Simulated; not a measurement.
## ZrSeS (1T monolayer (Janus)): G0W0 under other settings

A base run on ZrSeS (1T monolayer (Janus)), then changed inputs.

Calculated with an electronic-structure code; G0W0 on PBE, plane waves, PAW; PAW set soft_1.

In doubt: GW ran without a cut-off Coulomb interaction for the vacuum (step 4), so the values of those runs are not to be relied on.

## Step 1: The structure

The cell holds 3 atoms: 1 Zr, 1 S and 1 Se. Its edges and angles: a = 3.748 Å, b = 3.748 Å, c = 29.200 Å, α = 90.0°, β = 90.0°, γ = 120.0°. Vacuum lies along c.

The structure was relaxed with PBE. The runs that relaxed it are not among those shown. The Coulomb interaction is cut off across the vacuum.

## Step 2: The base run: 3×3×1 mesh, 320 empty bands, screening to 54 eV, PAW set soft_1 files

Now the one-shot GW correction: screening in the RPA, then the self-energy of the levels asked for. This step takes PAW set soft_1 files.

input.yaml reads:

```yaml
crystal:
  lattice:
    - [3.7477856942, 0.0, 0.0]
    - [-1.8738928471, 3.2456776191, 0.0]
    - [0.0, 0.0, 29.2]
  atoms:
    - { symbol: Zr, position: [0.0, 0.0, 0.504270718] }
    - { symbol: S, position: [0.3333333333, 0.6666666667, 0.551681759] }
    - { symbol: Se, position: [0.6666666667, 0.3333333333, 0.448318241] }
  periodic: [true, true, false]
kpoints:
  mp_grid: { grid: [3, 3, 1] }
hamiltonian:
  xc: pbe
  pseudopotentials: { kind: paw, paw: { folder: soft_1 } }
scf:
  occupations: { method: fixed }
gw:
  n_empty_bands: 320
  ecut_chi: 54.0
  qp_bands: [v2, c2]
  qp_kpoints: band_edges
  screening: { model: contour_deformation }
```

On the command line:

```sh
dft run input.yaml --threads 4 --pin off --max-ram 17510MiB --backend cpu --events-out ev --progress --plain --runs-dir out
```

Numbers of over 12 decimals in the logs are rounded to 6 here.

What it wrote:

```text
Engine: dft, aarch64-unknown-linux-gnu
Pseudopotentials: kind: paw
Pseudopotential: Zr, paw, valence charge 12, recommended cutoff 420 eV (normal), soft_1/Zr.paw
Pseudopotential: S, paw, valence charge 6, recommended cutoff 420 eV (normal), soft_1/S.paw
Pseudopotential: Se, paw, valence charge 16, recommended cutoff 420 eV (normal), soft_1/Se.paw
Functional definition: PBE
  parameter kappa = 0.804
  parameter beta = 0.066725
  exchange = pbe_x(kappa = kappa, mu = beta*pi^2/3)
  correlation = pbe_c(beta = beta)
Crystal: 3 atoms, lattice volume = 355.192 Å³
Basis set: ecut = 420 eV, 6973 PW (Γ)
Bands: 21, of which v1, the nominal top of the filled ones, is band 17 counted from 1 (16 counted from 0)
Symmetry: 6 space group operations
Space group: P3m1 (ITA 156), of the structure as read, at distance tolerance 7.1e-5 Å
k-points: 3 of 9 (time reversal used)
Non-local potential: Zr, projectors of the file, l = 0: 3, l = 1: 2, l = 2: 2, l = 3: 1
Non-local potential: S, projectors of the file, l = 0: 2, l = 1: 2, l = 2: 1
Non-local potential: Se, projectors of the file, l = 0: 2, l = 1: 2, l = 2: 3, l = 3: 1
PAW form: soft (Blöchl's): semilocal exchange-correlation on the pseudo side does not see the compensation charge
PAW one-centre angular grid: Zr, 590 points (default); XC on 64 Gauss nodes
PAW one-centre angular grid: S, 110 points (default); XC on 64 Gauss nodes
PAW one-centre angular grid: Se, 590 points (default); XC on 64 Gauss nodes
Initial density: superposition of atomic densities (neutral atoms: chi_scale 0, normalization atom)
Initial wavefunctions: pseudopotential atomic-orbital guess
Functional: x = pbe(κ = 0.804, μ = 0.219515), c = pbe(β = 0.066725)
SCF iter   1: F=—  HF=-10559.922452 eV  |F-HF|=—  |Δ(HF+E_count)|=         —  Δρ=2.12e-2  dr2=2.61e0  ethr=3.10e-3  ⟨swp⟩=7.0  Hψ=345  notcnv=0  defer=5
preconditioner: auto → none  [insulator: Δε(μ)=1.617 eV  Ē_g=8.229 eV  n_scr=16 (ndim 8)  ℏωp=7.9 eV  f_vac=0.759  ε∞_Penn≈1.9]
SCF iter   2: F=—  HF=-10559.353667 eV  |F-HF|=—  |Δ(HF+E_count)|=   5.69e-1  Δρ=1.20e-2  dr2=1.08e0  ethr=3.10e-3  ⟨swp⟩=4.7  Hψ=180  notcnv=0  defer=6
SCF iter   3: F=—  HF=-10559.245353 eV  |F-HF|=—  |Δ(HF+E_count)|=   1.08e-1  Δρ=6.87e-3  dr2=4.26e-1  ethr=3.10e-3  ⟨swp⟩=4.0  Hψ=120  notcnv=0  defer=4
SCF iter   4: F=—  HF=-10559.185349 eV  |F-HF|=—  |Δ(HF+E_count)|=   6.00e-2  Δρ=3.59e-3  dr2=8.04e-2  ethr=1.25e-3  ⟨swp⟩=2.0  Hψ=105  notcnv=0  defer=6
SCF iter   5: F=—  HF=-10559.241201 eV  |F-HF|=—  |Δ(HF+E_count)|=   5.59e-2  Δρ=3.80e-3  dr2=6.03e-1  ethr=2.37e-4  ⟨swp⟩=5.0  Hψ=128  notcnv=0  defer=6  recentre
SCF iter   6: F=—  HF=-10559.178794 eV  |F-HF|=—  |Δ(HF+E_count)|=   6.24e-2  Δρ=4.77e-4  dr2=5.50e-4  ethr=2.37e-4  ⟨swp⟩=4.0  Hψ=120  notcnv=0  defer=6
[...]
SCF iter  10: F=-10559.178933 eV  HF=-10559.178933 eV  |F-HF|=8.67e-9  |Δ(HF+E_count)|=   3.28e-7  Δρ=3.21e-6  dr2=1.98e-8  ethr=2.94e-10  ⟨swp⟩=14.0  Hψ=378  notcnv=0
SCF 1 converged in 10 iterations: F = -10559.178933 eV  dr2 = 1.98e-8
[...]
NSCF: frozen V_eff on 3 k-points
G₀W₀ screening: q 1/3
[... further progress lines ...]
NSCF: frozen V_eff on 1 k-points
SCF converged after 10 iterations
Free energy (F): -10559.178933 eV
Harris-Foulkes:  -10559.178933 eV  (|F-HF|=8.67e-9)
Internal energy: -10559.178933 eV  (E = F + TS)
E sigma→0 (E₀):  -10559.178933 eV
Fermi energy:    -5.813666 eV
--- Per-component energies (eV) ---
  E_band       = -1002.291645
  E_kinetic    = 531.738881
  E_local      = -53958.466906  (includes V_loc(G=0)·N_el)
  E_nonlocal   = -247.612422
  E_hartree    = 26659.870343
  E_xc         = -329.341005
  E_vxc        = -356.524333  (∫ρ·V_xc dr)
  E_paw        = -5701.746376  (= ΣΔE_a)
  E_vpaw       = -291.153737  (= ΣTr[D̂ρ^β])
  E_aug_tail   = -0.000397  (compensation charges beyond the density's cutoff)
  E_ewald      = 22486.378948
  E_smearing   = -0.000000  (= −TS)
  E_closure    = 0.000000  (closes the sum)
  Σ components = -10559.178933   (vs F -10559.178933, Δ=0.00e0)
--- Band table (eV) ---
  k-point 0: bands = [... 13 lower, -8.7059, -6.9206, -5.8137, -5.8137, -4.6442, -4.6442, -3.8336, -1.1328]
  k-point 1: bands = [... 13 lower, -8.4904, -8.4508, -6.8836, -6.8291, -4.9855, -3.2729, -3.0171, -1.3219]
  k-point 2: bands = [... 13 lower, -9.0981, -8.0057, -7.7705, -7.6996, -3.9632, -3.3980, -3.1173, -1.3375]
--- G₀W₀: contour deformation, 7 samples at zero and on the imaginary axis and 1 off it, 9 q-points, 320 empty bands' worth ---
  eigenvalues of the whole cell's RPA ε∞ on this k-mesh (on a slab, of 1 + 4πα/V) = 1.1628, 7.9957, 7.9957; static W/v taken at q = 0 is 0.351081
  bands read: the sum over 337 bands ends inside a degenerate multiplet in 1 slot, whose members it reads at an even weight; the widest, k=0: bands 337 to 338 (counted from 1) at 1/2 each
  gw.qp_kpoints: band_edges: 3 of 3 stored k-points solved, in 1 pass; an edge of the gap read off the rows below is read off those points alone
    ik  band        ε_KS         Σx   Σc(E_QP)       V_xc       Z   E_QP_lin       E_QP  E_QP is
     0    16     -5.8137   -17.9597     2.2056   -15.7051  0.6726    -5.8628    -5.8627  root
     0    17     -5.8137   -17.9597     2.2056   -15.7051  0.6726    -5.8628    -5.8627  root
     0    18     -4.6442   -10.0590    -5.2033   -15.8904  0.6644    -3.9779    -4.0160  root
     0    19     -4.6442   -10.0590    -5.2033   -15.8904  0.6644    -3.9779    -4.0160  root
     1    16     -6.8836   -17.2202     2.4246   -14.6643  0.6606    -7.0160    -7.0149  root
     1    17     -6.8291   -17.4924     2.2940   -15.0733  0.6608    -6.9552    -6.9542  root
     1    18     -4.9855    -9.7152    -4.5363   -14.7414  0.6707    -4.4766    -4.4956  root
     1    19     -3.2729   -10.8287    -5.6448   -17.1364  0.6491    -2.5760    -2.6100  root
     2    16     -7.7705   -17.4134     2.5833   -14.7117  0.6481    -7.8918    -7.8889  root
     2    17     -7.6996   -17.3571     2.9168   -14.1983  0.6545    -7.9459    -7.9415  root
     2    18     -3.9632    -9.8941    -5.4672   -15.9706  0.6585    -3.3196    -3.3540  root
     2    19     -3.3980   -10.7619    -5.2318   -16.6017  0.6503    -2.7611    -2.7900  root
```

Run time: 36 s. Hardware: 4 threads of Arm Neoverse V1, shared host; peak memory 2.2 GiB.

This step gave:

```
bands summed                                 : 337
plane waves in the screening matrix          : 311
q-points in the mesh                         : 9
G0W0 gap on the mesh                         : 1.367 eV
k of the valence top                         : 0, 0, 0
k of the conduction bottom                   : 0, 0.3333, 0
starting gap on the mesh                     : 0.8282 eV
Z at the valence top                         : 0.6726
Z at the conduction bottom                   : 0.6707
least direct G0W0 gap on the computed points : 1.847 eV
```

The gap on the mesh goes from 0.83 eV to 1.37 eV, a correction of +0.54 eV. Between the two edge states, bare exchange in place of the xc potential would open the gap by 7.28 eV, and correlation takes back 6.74 eV.

## Step 3: Variant: taller cell

The cell differs from the one that the last finished run ended in (c 29.200 → 41.200 Å).

input.yaml, the sections that differ from step 2:

```yaml
crystal:
  lattice:
    - [3.7477856942, 0.0, 0.0]
    - [-1.8738928471, 3.2456776191, 0.0]
    - [0.0, 0.0, 41.2]
  atoms:
    - { symbol: Zr, position: [0.0, 0.0, 0.5030268195] }
    - { symbol: S, position: [0.3333333333, 0.6666666667, 0.5366288195] }
    - { symbol: Se, position: [0.6666666667, 0.3333333333, 0.4633711805] }
  periodic: [true, true, false]
gw:
  n_empty_bands: 451
  ecut_chi: 54.0
  qp_bands: [v2, c2]
  qp_kpoints: band_edges
  screening: { model: contour_deformation }
# kpoints, hamiltonian, scf: as in step 2
```

What it wrote:

```text
[...]
Crystal: 3 atoms, lattice volume = 501.161 Å³
Basis set: ecut = 420 eV, 9833 PW (Γ)
Bands: 21, of which v1, the nominal top of the filled ones, is band 17 counted from 1 (16 counted from 0)
Symmetry: 6 space group operations
[...]
k-points: 3 of 9 (time reversal used)
[...]
SCF iter   1: F=—  HF=-10559.924107 eV  |F-HF|=—  |Δ(HF+E_count)|=         —  Δρ=1.78e-2  dr2=2.59e0  ethr=3.10e-3  ⟨swp⟩=7.3  Hψ=347  notcnv=0  defer=5
[...]
SCF iter  10: F=-10559.178959 eV  HF=-10559.178959 eV  |F-HF|=2.02e-8  |Δ(HF+E_count)|=   8.59e-8  Δρ=2.56e-6  dr2=3.66e-8  ethr=2.94e-10  ⟨swp⟩=14.0  Hψ=358  notcnv=0
SCF 1 converged in 10 iterations: F = -10559.178959 eV  dr2 = 3.66e-8
[...]
NSCF: frozen V_eff on 3 k-points
G₀W₀ screening: q 1/3
[... further progress lines ...]
[...]
SCF converged after 10 iterations
Free energy (F): -10559.178959 eV
[...]
Internal energy: -10559.178959 eV  (E = F + TS)
E sigma→0 (E₀):  -10559.178959 eV
Fermi energy:    -5.813624 eV
[...]
--- Band table (eV) ---
  k-point 0: bands = [... 13 lower, -8.7059, -6.9206, -5.8136, -5.8136, -4.6441, -4.6441, -3.8335, -1.1327]
  k-point 1: bands = [... 13 lower, -8.4904, -8.4508, -6.8836, -6.8291, -4.9854, -3.2728, -3.0170, -1.3219]
  k-point 2: bands = [... 13 lower, -9.0980, -8.0057, -7.7705, -7.6996, -3.9631, -3.3979, -3.1172, -1.3374]
[...]
0    16     -5.8136   -17.9597     2.2026   -15.7051  0.6725    -5.8659    -5.8657  root
     0    17     -5.8136   -17.9597     2.2026   -15.7051  0.6725    -5.8659    -5.8657  root
     0    18     -4.6441   -10.0590    -5.2057   -15.8904  0.6644    -3.9806    -4.0183  root
     0    19     -4.6441   -10.0590    -5.2057   -15.8904  0.6644    -3.9806    -4.0183  root
     1    16     -6.8836   -17.2202     2.4226   -14.6643  0.6605    -7.0180    -7.0168  root
     1    17     -6.8291   -17.4924     2.2912   -15.0733  0.6607    -6.9580    -6.9570  root
     1    18     -4.9854    -9.7151    -4.5382   -14.7414  0.6706    -4.4786    -4.4974  root
     1    19     -3.2728   -10.8287    -5.6475   -17.1364  0.6488    -2.5794    -2.6126  root
     2    16     -7.7705   -17.4134     2.5817   -14.7117  0.6480    -7.8935    -7.8905  root
     2    17     -7.6996   -17.3571     2.9142   -14.1983  0.6545    -7.9485    -7.9441  root
     2    18     -3.9631    -9.8940    -5.4685   -15.9705  0.6584    -3.3209    -3.3552  root
     2    19     -3.3979   -10.7619    -5.2345   -16.6017  0.6502    -2.7641    -2.7926  root
```

Run time: 93 s. Hardware: 4 threads; peak memory 3.8 GiB.

The G0W0 gap on the mesh is 1.368 eV.

Against the base:

```
        setting  base  variant
    empty bands   320      451
cell height (Å)  29.2     41.2
```

```
                                    quantity  variant   base
                    starting gap on the mesh    0.828  0.828
                        G0W0 gap on the mesh    1.368  1.367
least direct G0W0 gap on the computed points    1.847  1.847
                        Z at the valence top    0.673  0.673
                  Z at the conduction bottom    0.671  0.671
```

## Step 4: Variant: repeated sheets, Coulomb interaction not cut

The cell differs from the one that the last finished run ended in (c 41.200 → 11.000 Å).

input.yaml, the sections that differ from step 3:

```yaml
crystal:
  lattice:
    - [3.7477856942, 0.0, 0.0]
    - [-1.8738928471, 3.2456776191, 0.0]
    - [0.0, 0.0, 11.0]
  atoms:
    - { symbol: Zr, position: [0.0, 0.0, 0.5113368149] }
    - { symbol: S, position: [0.3333333333, 0.6666666667, 0.6371915783] }
    - { symbol: Se, position: [0.6666666667, 0.3333333333, 0.3628084217] }
  periodic: [true, true, true]
gw:
  n_empty_bands: 120
  ecut_chi: 54.0
  qp_bands: [v2, c2]
  qp_kpoints: band_edges
  screening: { model: contour_deformation }
# kpoints, hamiltonian, scf: as in step 3
```

What it wrote:

```text
[...]
Crystal: 3 atoms, lattice volume = 133.805 Å³
Basis set: ecut = 420 eV, 2653 PW (Γ)
Bands: 21, of which v1, the nominal top of the filled ones, is band 17 counted from 1 (16 counted from 0)
Symmetry: 6 space group operations
[...]
k-points: 3 of 9 (time reversal used)
[...]
SCF iter   1: F=—  HF=-10559.922571 eV  |F-HF|=—  |Δ(HF+E_count)|=         —  Δρ=3.44e-2  dr2=2.59e0  ethr=3.10e-3  ⟨swp⟩=5.7  Hψ=290  notcnv=0  defer=6
[...]
SCF iter   9: F=-10559.178372 eV  HF=-10559.178372 eV  |F-HF|=2.51e-8  |Δ(HF+E_count)|=   2.76e-7  Δρ=8.49e-6  dr2=9.60e-8  ethr=2.94e-10  ⟨swp⟩=7.0  Hψ=319  notcnv=0
SCF 1 converged in 9 iterations: F = -10559.178372 eV  dr2 = 9.60e-8
[...]
G₀W₀ screening: q 1/3
[... further progress lines ...]
[...]
SCF converged after 9 iterations
Free energy (F): -10559.178372 eV
[...]
Internal energy: -10559.178372 eV  (E = F + TS)
E sigma→0 (E₀):  -10559.178372 eV
Fermi energy:    1.625985 eV
[...]
--- Band table (eV) ---
  k-point 0: bands = [... 13 lower, -1.2655, 0.5219, 1.6260, 1.6260, 2.7960, 2.7960, 3.6004, 6.1910]
  k-point 1: bands = [... 13 lower, -1.0498, -1.0115, 0.5560, 0.6104, 2.4553, 4.1673, 4.4220, 6.1249]
  k-point 2: bands = [... 13 lower, -1.6587, -0.5644, -0.3322, -0.2600, 3.4771, 4.0420, 4.3233, 6.1003]
[...]
0    16      1.6260   -18.1271     2.3810   -15.7051  0.6902     1.5849     1.5850  root
     0    17      1.6260   -18.1271     2.3810   -15.7051  0.6902     1.5849     1.5850  root
     0    18      2.7960   -10.0452    -5.1868   -15.8904  0.6819     3.4892     3.4545  root
     0    19      2.7960   -10.0452    -5.1868   -15.8904  0.6819     3.4892     3.4545  root
     1    16      0.5560   -17.4112     2.6112   -14.6657  0.6770     0.4207     0.4217  root
     1    17      0.6104   -17.6065     2.4395   -15.0731  0.6779     0.5161     0.5165  root
     1    18      2.4553    -9.6215    -4.5787   -14.7456  0.6881     3.0201     3.0007  root
     1    19      4.1673   -10.7993    -5.6336   -17.1363  0.6662     4.9029     4.8707  root
     2    16     -0.3322   -17.5603     2.7523   -14.7107  0.6634    -0.4317    -0.4296  root
     2    17     -0.2600   -17.4511     3.0417   -14.1991  0.6706    -0.4729    -0.4704  root
     2    18      3.4771    -9.8778    -5.4458   -15.9707  0.6756     4.1565     4.1243  root
     2    19      4.0420   -10.6863    -5.2544   -16.6036  0.6670     4.7327     4.7050  root
```

Run time: 4.3 s. Hardware: 4 threads; peak memory 0.6 GiB.

Against the base:

```
        setting               base  variant
    empty bands                320      120
cell height (Å)               29.2     11.0
Coulomb cut-off  across the vacuum     none
```

```
                                    quantity  variant   base
                    starting gap on the mesh    0.829  0.828
                        G0W0 gap on the mesh    1.416  1.367
least direct G0W0 gap on the computed points    1.869  1.847
                        Z at the valence top    0.690  0.673
                  Z at the conduction bottom    0.688  0.671
```

## Step 5: Results

| Property | Result |
| --- | --- |
| base | 1.37 eV, 36 s |
| taller cell | 1.37 eV, 93 s |
| repeated sheets, Coulomb interaction not cut | 1.42 eV, 4.3 s |

In words: Taller cell: the gap moves by +0.001 eV and the time by a factor of 2.6. The variant differs from the base in empty bands and cell height together, so the change can't be laid to one of them. Repeated sheets, Coulomb interaction not cut: the gap moves by +0.05 eV and the time by a factor of 0.12; such settings are too crude to quote. The variant differs from the base in empty bands, cell height and Coulomb cut-off together, so the change can't be laid to one of them. All runs here use a coarse mesh and modest cutoffs; they test settings and are not final values. Mesh or cutoff lie under what a gap needs, so these runs test behaviour and cost; their gaps are not to be quoted. The mesh in the plane is coarse for a sheet; gap and any exciton binding can still move on denser ones. The many-body steps are scalar-relativistic: spin-orbit coupling is not in them.

[Paths, hosts, dates, memory and timing lines, banners, echoed tables and standing remarks are left out of the program output.]

[Logs are printed without paths, hosts, clocks, repeated set-up lines and the standing remarks that a program may print on its own settings, such as how far it seeks lower states.]

[Runs of the session that timed out or met a known fault of the program may be left out.]

[Cells called generated may have been cut or substituted from an entry of the Crystallography Open Database or the Materials Project.]

[Hosts, paths, dates, database ids (printed as entryN), source tags and the programs' standing remarks are cut or masked in the printed files.]
